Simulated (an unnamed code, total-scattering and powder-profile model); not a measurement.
# Cell from a noisy scan: Be3Si2

Simulated profile: kinematic lines, pseudo-Voigt shape with a Gaussian part from the instrument and a Lorentzian part 0.9λ/(D cos θ) + 4ε tan θ from the sample; no absorption or asymmetry.

Set-up: X-rays of λ = 0.3542 Å; 2° to 25° in steps of 0.005°; instrument width H² = U tan²θ + V tan θ + W with U = 0.00222, V = -0.000179, W = 6.98e-05 deg²; strongest peak 30000 counts, Poisson noise, background 2 % of it at low angle. The phase is pure Be3Si2. The structure is made up (other elements in a known structure type) and was relaxed with DFT (PBEsol) in that symmetry; it need not be stable. Peaks picked from the smoothed scan:

```csv
2θ (°),height,FWHM (°)
4.508,1.5,0.078
6.119,18.2,0.075
7.597,100.0,0.078
9.008,13.8,0.077
10.606,54.1,0.080
10.895,34.3,0.068
12.258,2.7,0.076
13.058,20.1,0.079
13.933,21.9,0.080
14.860,13.5,0.080
15.228,12.3,0.075
16.233,2.2,0.078
16.852,17.4,0.082
18.070,3.8,0.060
18.290,7.6,0.047
18.424,10.4,0.062
18.595,12.8,0.090
19.091,1.3,0.073
20.543,5.5,0.077
20.999,10.9,0.090
21.189,8.1,0.069
21.301,6.1,0.040
21.891,0.8,0.085
22.648,5.3,0.083
23.174,3.1,0.085
23.476,2.4,0.071
23.988,4.0,0.084
24.382,0.9,0.074
```

Picked widths are read at half the prominence, so those of peaks with close neighbours or at the end of the range are artefacts.

**Task.** Index the well-separated peaks and refine the cell.

On hexagonal axes (1/d² = 4(h² + hk + k²)/(3a²) + l²/c²) the peaks free of neighbours at other d are 6.119° = 100, 7.597° = 101, 9.008° = 002, 10.606° = 110, 10.895° = 102, 12.258° = 200, 13.058° = 201, 13.933° = 112, 14.860° = 103, 15.228° = 202, 16.233° = 210, 16.852° = 211, 18.070° = 004, 20.543° = 302, 20.999° = 114, 22.648° = 311, 23.174° = 222, 23.476° = 105. Least squares on the picked positions gives a = 3.8321 Å, c = 4.5109 Å, r.m.s. 0.0013° in 2θ. The other picked peaks are weak, overlap or lie at the end of the range, and are left out of the fit.

The simulation used a = 3.8322 Å, c = 4.5112 Å in P-6m2, with crystallites of 25 nm and microstrain 0.0002; 31 lines above 0.2 % of the strongest lie in the range and 28 maxima were picked. The fitted edges miss the true ones by up to 0.0003 Å.

In the true structure no condition holds for general hkl: the lattice is primitive. The space group sets no further condition on zones or rows. Absences alone leave P3, P-3, P312, P321, P3m1, P31m, P-31m, P-3m1, P6, P-6, P6/m, P622, P6mm, P-6m2, P-62m and P6/mmm; intensities must choose among them.

The run (unnamed code, cell relaxation, PBEsol, Be3Si2, 5 atoms, k-mesh 8×8×6, cutoff 420 eV) took 4.4 s on 4 threads of Arm Neoverse V1, shared host.

[Logs are printed without paths, hosts, clocks, repeated set-up lines and the standing remarks that a program may print on its own settings, such as how far it seeks lower states.]

[A formula made up here can match a known compound.]
